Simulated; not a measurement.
**La4Al7Ni (Ni on 12 % of the Al sites, one arrangement): spectral function in the small cell's zone**

Wanted: the spectral function A(k,E) of La4Al7Ni (Ni on 12 % of the Al sites, one arrangement) along the parent's path. Spin–orbit coupling is left out of the bands unless a step names it.

Program: an electronic-structure code. Level of theory: DFT, PBE+U, plane-wave PAW, default files, scalar-relativistic, in the first sound run; inputs show where later runs differ. Results are calculated unless marked as measured.

The structure was built from a prototype and need not be the compound's stable phase.

### Step 1. Set-up

Symmetry: Cmm2, No. 35, orthorhombic system. Conventional cell: a = 11.352 Å, b = 11.352 Å, c = 8.027 Å, α = 90.00°, β = 90.00°, γ = 90.00°. Nearest to La lie 12 Al at 3.33 Å and 4 La at 3.48 Å. Nearest to La lie 10 Al at 3.33 Å and 2 Ni at 3.33 Å and 4 La at 3.48 Å. Nearest to La lie 11 Al at 3.33 Å and 1 Ni at 3.33 Å and 4 La at 3.48 Å. Ni has 5 Al at 2.84 Å and 1 Ni at 2.84 Å and 6 La at 3.33 Å nearest. It derives from LaAl2. How the cell was made: substitutional alloy; site: Al; solute: Ni; fraction 0.125; sites picked by the rule 'clustered', which a small cell need not show; lattice typed at the start. Farther neighbours are not listed.

### Step 2. Relaxation

Atoms near a foreign or missing neighbour move off the ideal sites, so they are relaxed first.

input.yaml

```yaml
crystal:
  lattice:
    - [8.0268123808, 0.0, 0.0]
    - [0.0, 8.0268123808, 0.0]
    - [0.0, 0.0, 8.0268123808]
  atoms:
    - { symbol: La, position: [0.75, 0.75, 0.75] }
    - { symbol: La, position: [0.25, 0.25, 0.75] }
    - { symbol: La, position: [0.25, 0.75, 0.25] }
    - { symbol: La, position: [0.75, 0.25, 0.25] }
    - { symbol: La, position: [0.5, 0.5, 0.5] }
    - { symbol: La, position: [0.0, 0.0, 0.5] }
    - { symbol: La, position: [0.0, 0.5, 0.0] }
    - { symbol: La, position: [0.5, 0.0, 0.0] }
    - { symbol: Ni, position: [0.375, 0.375, 0.125], spin: 1.0 }
    - { symbol: Al, position: [0.875, 0.875, 0.125] }
    - { symbol: Al, position: [0.875, 0.375, 0.625] }
    - { symbol: Al, position: [0.375, 0.875, 0.625] }
    - { symbol: Ni, position: [0.375, 0.125, 0.375], spin: 1.0 }
    - { symbol: Al, position: [0.875, 0.625, 0.375] }
    - { symbol: Al, position: [0.875, 0.125, 0.875] }
    - { symbol: Al, position: [0.375, 0.625, 0.875] }
    - { symbol: Al, position: [0.125, 0.375, 0.375] }
    - { symbol: Al, position: [0.625, 0.875, 0.375] }
    - { symbol: Al, position: [0.625, 0.375, 0.875] }
    - { symbol: Al, position: [0.125, 0.875, 0.875] }
    - { symbol: Al, position: [0.125, 0.125, 0.125] }
    - { symbol: Al, position: [0.625, 0.625, 0.125] }
    - { symbol: Al, position: [0.625, 0.125, 0.625] }
    - { symbol: Al, position: [0.125, 0.625, 0.625] }
magnetization:
  spin_polarized: true
kpoints:
  mp_grid: { grid: [4, 4, 4] }
scf:
  occupations: { method: fermi_dirac, width: 0.05 }
  n_extra_bands: 25
hamiltonian:
  xc: pbe
  pseudopotentials: { kind: paw }
  hubbard:
    projectors: ortho-atomic
    sites: [{ species: La, l: f, u_eff: 6 }]
output:
  forces: true
relax:
  f_tol: 0.04
  max_steps: 40
```

On the command line:

```
> dft run input.yaml --threads 4 --pin off --max-ram 14336MiB --backend cpu --events-out ev --progress --plain --runs-dir out
```

Numbers of over 12 decimals in the logs are rounded to 6 here.

What it wrote:

```text
scf.n_extra_bands = 25 over 83 filled bands (N_el = 166.0): the run solves 108 bands
Engine: dft, aarch64-unknown-linux-gnu
Pseudopotentials: kind: paw
Pseudopotential: La, paw, valence charge 11, recommended cutoff 420 eV (normal), La.paw
Pseudopotential: Ni, paw, valence charge 18, recommended cutoff 420 eV (normal), Ni.paw
Pseudopotential: Al, paw, valence charge 3, recommended cutoff 420 eV (normal), Al.paw
Functional definition: PBE
  parameter kappa = 0.804
  parameter beta = 0.066725
  exchange = pbe_x(kappa = kappa, mu = beta*pi^2/3)
  correlation = pbe_c(beta = beta)
Crystal: 24 atoms, lattice volume = 517.165 Å³
Basis set: ecut = 420 eV, 10059 PW (Γ), exchange–correlation on 108×108×108 points (8 copies of the dense FFT grid, shifted against one another)
Bands: 108, of which v1, the nominal top of the filled ones, is band 83 counted from 1 (82 counted from 0)
Symmetry: 4 space group operations
Space group: Cmm2 (ITA 35), of the structure as read, at distance tolerance 8.0e-5 Å
Magnetic group: BNS 35.165 (UNI 263), of the structure as read, at distance tolerance 8.0e-5 Å
k-points: 21 of 64 (time reversal used)
Non-local potential: La, projectors of the file, l = 0: 3, l = 1: 2, l = 2: 2, l = 3: 3
Non-local potential: Ni, projectors of the file, l = 0: 3, l = 1: 2, l = 2: 3, l = 3: 1
Non-local potential: Al, projectors of the file, l = 0: 2, l = 1: 2, l = 2: 1
PAW form: soft (Blöchl's): semilocal exchange-correlation on the pseudo side does not see the compensation charge
PAW one-centre angular grid: La, 590 points (default); XC on 64 Gauss nodes
PAW one-centre angular grid: Ni, 590 points (default); XC on 64 Gauss nodes
PAW one-centre angular grid: Al, 110 points (default); XC on 64 Gauss nodes
Initial density: superposition of atomic densities (chi_scale 0.1, normalization cell, long waves kept (reshape's long-wave potential 0.08 eV rms))
Starting moments: Σ|m| = 2 μB on 2 of 24 sites
Initial wavefunctions: pseudopotential atomic-orbital guess
Functional: x = pbe(κ = 0.804, μ = 0.219515), c = pbe(β = 0.066725)
SCF iter   1: F=—  HF=-69224.842098 eV  |F-HF|=—  |Δ(HF+E_count)|=         —  Δρ=1.77e-1 (↑1.13e-1 ↓1.77e-1)  dr2=5.88e2  dr2_m=5.06e0  M=4.579 μB ∫|m|=5.044 μB  β_m=1.00  ethr=3.10e-3  ⟨swp⟩=7.2  Hψ=21553  notcnv=0  defer=14
preconditioner: auto → Kerker (q_TF=auto, 2.258 Å⁻¹)  [metal: Δε(μ)=0.003 eV  Ē_g=9.288 eV  σ=0.050 eV  W_gap=0.02  n_scr=92 (ndim 8)  ℏωp=18.9 eV  f_vac=0.000  D(μ)=26.78/eV (n_scr^D=250)]
spin=Collinear: Kerker preconditioning applied to the charge; magnetization (m = ρ↑ − ρ↓) channel mixes plain (no charge-response kernel on spin).
SCF iter   2: F=—  HF=-69266.180741 eV  |F-HF|=—  |Δ(HF+E_count)|=    4.13e1  Δρ=1.87e-1 (↑7.00e-2 ↓1.87e-1)  dr2=2.17e2  dr2_m=1.75e1  M=0.296 μB ∫|m|=0.411 μB  β_m=0.30  ethr=3.10e-3  ⟨swp⟩=5.0  Hψ=13400  notcnv=0  defer=256
SCF iter   3: F=—  HF=-69223.796961 eV  |F-HF|=—  |Δ(HF+E_count)|=    4.24e1  Δρ=1.11e-1 (↑3.39e-2 ↓1.11e-1)  dr2=8.30e1  dr2_m=7.63e0  M=0.253 μB ∫|m|=0.328 μB  β_m=0.30  ethr=3.10e-3  ⟨swp⟩=3.9  Hψ=11887  notcnv=0  defer=394
SCF iter   4: F=—  HF=-69218.188678 eV  |F-HF|=—  |Δ(HF+E_count)|=    5.61e0  Δρ=1.12e-1 (↑8.42e-2 ↓1.12e-1)  dr2=2.09e2  dr2_m=9.43e-1  M=2.933 μB ∫|m|=3.694 μB  β_m=1.00  ethr=3.10e-3  ⟨swp⟩=4.5  Hψ=11633  notcnv=0  defer=391
SCF iter   5: F=—  HF=-69220.763681 eV  |F-HF|=—  |Δ(HF+E_count)|=    2.58e0  Δρ=9.93e-2 (↑1.78e-2 ↓9.93e-2)  dr2=6.88e1  dr2_m=8.12e0  M=0.146 μB ∫|m|=0.371 μB  β_m=0.30  ethr=3.10e-3  ⟨swp⟩=4.0  Hψ=12348  notcnv=0  defer=291
SCF iter   6: F=—  HF=-69216.764474 eV  |F-HF|=—  |Δ(HF+E_count)|=    4.00e0  Δρ=6.88e-2 (↑1.35e-2 ↓6.88e-2)  dr2=3.98e1  dr2_m=3.71e0  M=0.154 μB ∫|m|=0.335 μB  β_m=0.30  ethr=3.10e-3  ⟨swp⟩=2.7  Hψ=7609  notcnv=0  defer=356
SCF iter   7: F=—  HF=-69214.659446 eV  |F-HF|=—  |Δ(HF+E_count)|=    2.11e0  Δρ=4.86e-2 (↑1.11e-2 ↓4.86e-2)  dr2=2.04e1  dr2_m=1.69e0  M=0.179 μB ∫|m|=0.333 μB  β_m=0.30  ethr=3.10e-3  ⟨swp⟩=2.7  Hψ=7021  notcnv=0  defer=376
SCF iter   8: F=—  HF=-69213.321930 eV  |F-HF|=—  |Δ(HF+E_count)|=    1.34e0  Δρ=2.27e-2 (↑1.26e-3 ↓2.27e-2)  dr2=3.59e0  dr2_m=6.39e-1  M=0.266 μB ∫|m|=0.439 μB  β_m=0.30  ethr=3.10e-3  ⟨swp⟩=2.6  Hψ=6768  notcnv=0  defer=373
SCF iter   9: F=—  HF=-69213.482466 eV  |F-HF|=—  |Δ(HF+E_count)|=   1.61e-1  Δρ=2.37e-2 (↑5.71e-3 ↓2.37e-2)  dr2=5.40e0  dr2_m=3.90e-1  M=0.200 μB ∫|m|=0.347 μB  β_m=0.30  ethr=2.16e-3  ⟨swp⟩=1.1  Hψ=4762  notcnv=0  defer=373
SCF iter  10: F=—  HF=-69213.263641 eV  |F-HF|=—  |Δ(HF+E_count)|=   2.19e-1  Δρ=1.46e-2 (↑1.46e-2 ↓7.09e-3)  dr2=2.20e0  dr2_m=7.39e-2  M=0.309 μB ∫|m|=0.538 μB  β_m=0.30  ethr=2.16e-3  ⟨swp⟩=3.0  Hψ=6210  notcnv=0  defer=373
SCF iter  11: F=—  HF=-69213.432151 eV  |F-HF|=—  |Δ(HF+E_count)|=   1.69e-1  Δρ=2.04e-2 (↑9.01e-3 ↓2.04e-2)  dr2=4.61e0  dr2_m=1.56e-1  M=0.158 μB ∫|m|=0.291 μB  β_m=0.30  ethr=1.33e-3  ⟨swp⟩=3.0  Hψ=7317  notcnv=0  defer=341
SCF iter  12: F=—  HF=-69213.227327 eV  |F-HF|=—  |Δ(HF+E_count)|=   2.05e-1  Δρ=8.78e-3 (↑8.78e-3 ↓3.61e-3)  dr2=8.75e-1  dr2_m=3.32e-2  M=0.220 μB ∫|m|=0.397 μB  β_m=0.30  ethr=1.33e-3  ⟨swp⟩=3.0  Hψ=6452  notcnv=0  defer=341
SCF iter  13: F=—  HF=-69213.196888 eV  |F-HF|=—  |Δ(HF+E_count)|=   3.04e-2  Δρ=3.53e-3 (↑2.05e-3 ↓3.53e-3)  dr2=1.11e-2  dr2_m=3.69e-2  M=0.171 μB ∫|m|=0.319 μB  β_m=0.30  ethr=5.27e-4  ⟨swp⟩=1.6  Hψ=5575  notcnv=0  defer=341
SCF iter  14: F=—  HF=-69213.198704 eV  |F-HF|=—  |Δ(HF+E_count)|=   1.82e-3  Δρ=2.84e-3 (↑1.79e-3 ↓2.84e-3)  dr2=4.82e-3  dr2_m=2.54e-2  M=0.153 μB ∫|m|=0.288 μB  β_m=0.30  ethr=6.68e-6  ⟨swp⟩=2.0  Hψ=5289  notcnv=0  defer=341
Mixer restart at iter 14: flushing history
spin-set hold released at iteration 14 (site moments contracting): the magnetisation degrees of freedom join the quasi-Newton model from the next iteration; the mixer history was flushed
SCF iter  15: F=—  HF=-69213.200639 eV  |F-HF|=—  |Δ(HF+E_count)|=   1.94e-3  Δρ=2.56e-3 (↑2.56e-3 ↓1.18e-3)  dr2=9.57e-3  dr2_m=1.65e-2  M=0.140 μB ∫|m|=0.265 μB  β_m=0.55  ethr=2.90e-6  ⟨swp⟩=2.0  Hψ=5293  notcnv=0  defer=341
SCF iter  16: F=—  HF=-69213.208548 eV  |F-HF|=—  |Δ(HF+E_count)|=   7.91e-3  Δρ=4.34e-3 (↑1.27e-3 ↓4.34e-3)  dr2=1.46e-1  dr2_m=1.14e-2  M=0.107 μB ∫|m|=0.210 μB  β_m=0.11  ethr=2.90e-6  ⟨swp⟩=3.0  Hψ=8813  notcnv=0  defer=341  recentre
SCF iter  17: F=—  HF=-69213.201298 eV  |F-HF|=—  |Δ(HF+E_count)|=   7.25e-3  Δρ=1.66e-3 (↑1.66e-3 ↓1.48e-3)  dr2=2.01e-4  dr2_m=1.17e-2  M=0.120 μB ∫|m|=0.229 μB  β_m=0.28  ethr=2.90e-6  ⟨swp⟩=2.9  Hψ=8628  notcnv=0  defer=341
[...]
SCF iter  14: F=—  HF=-69213.610911 eV  |F-HF|=—  |Δ(HF+E_count)|=   7.97e-3  Δρ=2.24e-3 (↑3.74e-4 ↓2.24e-3)  dr2=2.66e-2  dr2_m=4.27e-3  M=0.084 μB ∫|m|=0.179 μB  β_m=0.56  ethr=1.71e-6  ⟨swp⟩=3.0  Hψ=8540  notcnv=0  defer=349
SCF iter  15: F=—  HF=-69213.610641 eV  |F-HF|=—  |Δ(HF+E_count)|=   2.69e-4  Δρ=2.78e-4 (↑2.59e-4 ↓2.78e-4)  dr2=5.35e-4  dr2_m=3.07e-4  M=0.040 μB ∫|m|=0.099 μB  β_m=0.78  ethr=1.71e-6  ⟨swp⟩=2.5  Hψ=7107  notcnv=0  defer=349
SCF iter  16: F=—  HF=-69213.611290 eV  |F-HF|=—  |Δ(HF+E_count)|=   6.49e-4  Δρ=4.37e-4 (↑4.37e-4 ↓2.56e-4)  dr2=2.05e-3  dr2_m=4.65e-5  M=-0.001 μB ∫|m|=0.014 μB  β_m=0.81  ethr=3.22e-7  ⟨swp⟩=2.9  Hψ=8184  notcnv=0  defer=349
SCF iter  17: F=—  HF=-69213.611198 eV  |F-HF|=—  |Δ(HF+E_count)|=   9.14e-5  Δρ=5.09e-5 (↑5.09e-5 ↓2.16e-5)  dr2=1.11e-5  dr2_m=3.51e-6  M=0.002 μB ∫|m|=0.007 μB  β_m=0.90  ethr=3.22e-7  ⟨swp⟩=2.0  Hψ=5172  notcnv=0  defer=349
SCF iter  18: F=—  HF=-69213.611200 eV  |F-HF|=—  |Δ(HF+E_count)|=   1.35e-6  Δρ=2.68e-5 (↑6.63e-6 ↓2.68e-5)  dr2=5.00e-6  dr2_m=9.57e-7  M=0.001 μB ∫|m|=0.003 μB  β_m=0.88  ethr=6.69e-9  ⟨swp⟩=2.6  Hψ=7751  notcnv=0  defer=349
SCF iter  19: F=—  HF=-69213.611200 eV  |F-HF|=—  |Δ(HF+E_count)|=   4.13e-7  Δρ=1.07e-5 (↑5.35e-6 ↓1.07e-5)  dr2=3.35e-7  dr2_m=2.92e-7  M=0.000 μB ∫|m|=0.002 μB  β_m=0.81  ethr=3.01e-9  ⟨swp⟩=1.6  Hψ=4710  notcnv=0  defer=349
iter 20 did not close the SCF: its close was put off for a magnetic moment that had not settled (scf_convergence_deferred on its scf_iter line)
SCF iter  20: F=-69213.611200 eV  HF=-69213.611200 eV  |F-HF|=1.28e-8  |Δ(HF+E_count)|=   1.44e-7  Δρ=2.60e-6 (↑2.38e-6 ↓2.60e-6)  dr2=6.56e-9  dr2_m=2.88e-8  M=0.000 μB ∫|m|=0.001 μB  β_m=0.91  ethr=6.02e-11  ⟨swp⟩=2.0  Hψ=13480  notcnv=0
iter 21 did not close the SCF: its close was put off for a magnetic moment that had not settled (scf_convergence_deferred on its scf_iter line)
SCF iter  21: F=-69213.611200 eV  HF=-69213.611200 eV  |F-HF|=6.34e-9  |Δ(HF+E_count)|=   2.76e-8  Δρ=9.61e-7 (↑9.61e-7 ↓6.21e-7)  dr2=8.56e-9  dr2_m=6.38e-10  M=0.000 μB ∫|m|=0.000 μB  β_m=0.91  ethr=3.95e-12  ⟨swp⟩=1.3  Hψ=14279  notcnv=0
SCF iter  22: F=-69213.611200 eV  HF=-69213.611200 eV  |F-HF|=2.91e-11  |Δ(HF+E_count)|=   2.24e-9  Δρ=1.33e-7 (↑1.33e-7 ↓1.07e-7)  dr2=1.24e-10  dr2_m=2.56e-11  M=0.000 μB ∫|m|=0.000 μB  ethr=3.95e-12  ⟨swp⟩=1.5  Hψ=13062  notcnv=0
SCF 1 converged in 22 iterations: F = -69213.611200 eV  dr2 = 1.24e-10
SCF converged after 8 iterations
Magnetization: -0.0000 μB (83.0000 up, 83.0000 down)
Absolute magnetization: 0.0000 μB (∫|ρ↑−ρ↓|, with the PAW one-centre terms)
Spin contamination: 0.0000 ħ² per cell (⟨S²⟩ above its minimum at these occupations)
Per-site moments (μB) at R_I (Å): [(-2.3564969186885253e-8, 1.375796), (-2.3077605417118095e-7, 1.353976), (-2.3077605408991235e-7, 1.353976), (-7.632835995099536e-8, 1.349044), (5.772628809618382e-7, 1.317394), (-6.718726006625252e-7, 1.356569), (-6.718726010365824e-7, 1.356569), (5.772628813739364e-7, 1.317394), (-3.191239526374702e-6, 1.103406), (-2.4737514831288782e-8, 1.169605), (-2.4737514777523548e-8, 1.169605 [...]
Free energy (F): -69213.611200 eV
Harris-Foulkes:  -69213.611200 eV  (|F-HF|=1.26e-8)
Internal energy: -69213.495015 eV  (E = F + TS)
E sigma→0 (E₀):  -69213.553108 eV
Entropy (-TS):   -0.116185 eV (-4.841 meV/atom)
Fermi energy:    10.585729 eV
--- Per-component energies (eV) ---
  E_band       = -963.041419
  E_kinetic    = 2439.494851
  E_local      = -15470.559401  (includes V_loc(G=0)·N_el)
  E_nonlocal   = 2163.520718
  E_hartree    = 6662.507667
  E_xc         = -1849.839919
  E_vxc        = -1816.585634  (∫ρ·V_xc dr)
  E_hubbard    = 1.753373  (on-site DFT+U / exact-exchange correction)
  E_vhub       = 1.743899  (the Hubbard potential's part of the band-sum identity)
  E_paw        = -53125.779483  (= ΣΔE_a)
  E_vpaw       = -1605.655750  (= ΣTr[D̂ρ^β])
  E_aug_tail   = 0.001000  (compensation charges beyond the density's cutoff)
  E_ewald      = -10034.593823
  E_smearing   = -0.116185  (= −TS)
  E_closure    = 0.000000  (closes the sum)
  Σ components = -69213.611200   (vs F -69213.611200, Δ=0.00e0)
--- Forces (eV/Å), atoms counted from 1 ---
  atom   1  La     0.00902971    -0.00000000     0.00000000
  atom   2  La     0.00365930    -0.00000000     0.00000000
  atom   3  La     0.00365930    -0.00000000     0.00000000
  atom   4  La    -0.00782473     0.00000000     0.00000000
  atom   5  La    -0.00158520     0.00623305     0.00623305
  atom   6  La     0.00382480     0.00107197    -0.00107197
  atom   7  La     0.00382480    -0.00107197     0.00107197
  atom   8  La    -0.00158520    -0.00623305    -0.00623305
  atom   9  Ni    -0.00779153     0.01562987    -0.01562987
  atom  10  Al    -0.00129388     0.00313266     0.00143007
  atom  11  Al    -0.00129388    -0.00143007    -0.00313266
  atom  12  Al    -0.00223064     0.00037483    -0.00037483
  atom  13  Ni    -0.00779153    -0.01562987     0.01562987
  atom  14  Al    -0.00129388    -0.00313266    -0.00143007
  atom  15  Al    -0.00129388     0.00143007     0.00313266
  atom  16  Al    -0.00223064    -0.00037483     0.00037483
  atom  17  Al     0.00848228     0.00733694     0.00733694
  atom  18  Al    -0.00216981     0.00481550    -0.00287787
  atom  19  Al    -0.00216981    -0.00287787     0.00481550
  atom  20  Al     0.00196234     0.00229002     0.00229002
  atom  21  Al     0.00848228    -0.00733694    -0.00733694
  atom  22  Al    -0.00216981    -0.00481550     0.00287787
  atom  23  Al    -0.00216981     0.00287787    -0.00481550
  atom  24  Al     0.00196234    -0.00229002    -0.00229002
  max |Σ_I F_I| component: 7.08e-6 eV/Å
--- Band table (eV; the first three rows and the last of 42) ---
  k-point 0 ↑: bands = [... 79 lower, 10.2784, 10.4092, 10.5192, 10.6313, 10.6862, 11.0520, 11.1123, 11.1247, ... 21 higher]
  k-point 1 ↑: bands = [... 79 lower, 10.2146, 10.2974, 10.2999, 10.3300, 10.7076, 10.7289, 10.9111, 10.9691, ... 21 higher]
  k-point 2 ↑: bands = [... 79 lower, 9.9507, 10.0996, 10.1868, 10.4689, 10.6799, 10.7943, 10.8190, 10.9783, ... 21 higher]
  k-point 20 ↓: bands = [... 79 lower, 10.6829, 10.7922, 10.8164, 10.8312, 10.8870, 10.8978, 10.9047, 10.9914, ... 21 higher]
--- Relaxed structure (4 steps of the walk, 4 accepted, 0 SCFs on fresh bases) ---
  F+E_penalty+E_count = -69213.61120013 eV   max|allowed force component| = 1.563e-2 eV/Å
  atoms:
    - { symbol: La, position: [0.749222, 0.75, 0.75] }
    - { symbol: La, position: [0.248119, 0.25, 0.75] }
    - { symbol: La, position: [0.248119, 0.75, 0.25] }
    - { symbol: La, position: [0.743531, 0.25, 0.25] }
    - { symbol: La, position: [0.500695, 0.499517, 0.499517] }
    - { symbol: La, position: [-0.00168106, 0.0013092, 0.498691] }
    - { symbol: La, position: [-0.00168106, 0.498691, 0.0013092] }
    - { symbol: La, position: [0.500695, 0.000483128, 0.000483128] }
    - { symbol: Ni, position: [0.378187, 0.377530, 0.122470] }
    - { symbol: Al, position: [0.874681, 0.875827, 0.125607] }
    - { symbol: Al, position: [0.874681, 0.374393, 0.624173] }
    - { symbol: Al, position: [0.373057, 0.884193, 0.615807] }
    - { symbol: Ni, position: [0.378187, 0.122470, 0.377530] }
    - { symbol: Al, position: [0.874681, 0.624173, 0.374393] }
    - { symbol: Al, position: [0.874681, 0.125607, 0.875827] }
    - { symbol: Al, position: [0.373057, 0.615807, 0.884193] }
    - { symbol: Al, position: [0.150701, 0.365708, 0.365708] }
    - { symbol: Al, position: [0.614707, 0.882387, 0.373721] }
    - { symbol: Al, position: [0.614707, 0.373721, 0.882387] }
    - { symbol: Al, position: [0.125771, 0.876070, 0.876070] }
    - { symbol: Al, position: [0.150701, 0.134292, 0.134292] }
    - { symbol: Al, position: [0.614707, 0.617613, 0.126279] }
    - { symbol: Al, position: [0.614707, 0.126279, 0.617613] }
    - { symbol: Al, position: [0.125771, 0.623930, 0.623930] }
```

Wall time 13 min (4 threads of Arm Neoverse V1, shared host); peak memory 3.2 GiB.

Step by step:

```tsv
step	energy less that of the first step (eV)	largest force component (eV/Å)
1	0.0000	0.7593
2	-0.3432	0.2627
3	-0.4040	0.0413
4	-0.4071	0.0156
4	-0.4071	0.0156
```

The run keeps the 4 symmetry operations that it works with, so distortions that break them were not tested.

The atoms that moved most (Å):

```tsv
atom	dx	dy	dz	length
Al21	0.206	0.075	0.075	0.232
Al17	0.206	-0.075	-0.075	0.232
Al12	-0.016	0.074	-0.074	0.106
Al16	-0.016	-0.074	0.074	0.106
Al19	-0.083	-0.010	0.059	0.102
Al18	-0.083	0.059	-0.010	0.102
Al23	-0.083	0.010	-0.059	0.102
Al22	-0.083	-0.059	0.010	0.102
```

This step gave:

```
free energy             : -69213.6112 eV
energy at zero smearing : -69213.5531 eV
smearing term TS        : 0.1162 eV
Fermi energy            : 10.59 eV
symmetry operations     : 4
```

The relaxation ends 17 meV an atom lower, with a largest force component of 0.016 eV/Å. The starting moments have collapsed: the run ends non-magnetic.

[end of part 1 of 3]

[Logs are printed without paths, hosts, clocks, repeated set-up lines and the standing remarks that a program may print on its own settings, such as how far it seeks lower states.]

[Hosts, paths, dates, database ids (printed as entryN), source tags and the programs' standing remarks are cut or masked in the printed files.]

[Maps of the electrostatic potential energy from the program leave out the sawtooth potential of an applied field or a dipole correction, so their vacuum need not be flat; work functions include it.]
